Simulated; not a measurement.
Entries from a set of simulations; values are calculated unless marked as measured.

Lattice dynamics of W2CO2 monolayer. The cell holds 5 atoms: 1 C, 2 W and 2 O. Its edges and angles: a = 3.112 Å, b = 3.112 Å, c = 32.600 Å, α = 90.0°, β = 90.0°, γ = 120.0°. Vacuum lies along c. The calculation used DFT PBE, scalar-relativistic, plane waves, PAW; PAW set soft_1, with cutoff 420 eV, 20×20×1 k-mesh, 4×4×1 q-mesh, Methfessel-Paxton occupations, smearing width 0.2 eV, PAW set soft 1 in one of its runs. The space group after relaxation (within 0.01 Å) is P-3m1. The area per atom is 1.68 Å². The electronic character is no gap on this mesh and the highest optical mode at the zone centre (no LO-TO term) is 778 cm⁻¹. The lowest optical zone-centre mode is 123 cm⁻¹, the lowest mode on the q mesh (acoustic modes at Γ apart) is -128 cm⁻¹ and the highest frequency on the path or at a solved wavevector is 788 cm⁻¹. For “imaginary modes on the 4×4×1 q mesh” the answer is yes. It took 5 runs, 45 min in all on 4 threads of Arm Neoverse V1, shared host (the runs of this entry). Modes are clearly imaginary (beyond 10i cm⁻¹) at 3 of the 4 irreducible wavevectors, most at q = (0.25, 0.25, 0) (127.8i cm⁻¹), so this structure is not a minimum of the energy. The optical modes at Γ span 123 to 778 cm⁻¹. Values taken over the cell's volume include its vacuum. The program's warnings: symmetry narrowed by fft grid and vibrations at or below zero. With no gap, or one that is small against the smearing, the frequencies hang on the k mesh and the smearing, most of all near Kohn anomalies. In a sheet or slab the interpolated bending branch near Γ is rough, since the rotational sum rule isn't imposed. Spin-orbit coupling is left out, which can matter for the heavy elements here. The starting cell was built on a prototype and not taken from a measurement. These are harmonic frequencies at zero temperature: anharmonic shifts, linewidths and thermal expansion are left out.

```xyz
5
Lattice="3.1121 0.0000 0.0000 -1.5560 2.6951 0.0000 0.0000 0.0000 32.6000" Properties=species:S:1:pos:R:3
C     0.0000    0.0000   10.0000
W     0.0000    1.7967   11.1049
W     1.5560    0.8984    8.8951
O     1.5560    0.8984   12.2393
O     0.0000    1.7967    7.7607
```

[Logs are printed without paths, hosts, clocks, repeated set-up lines and the standing remarks that a program may print on its own settings, such as how far it seeks lower states.]

[Hosts, paths, dates, database ids (printed as entryN), source tags and the programs' standing remarks are cut or masked in the printed files.]
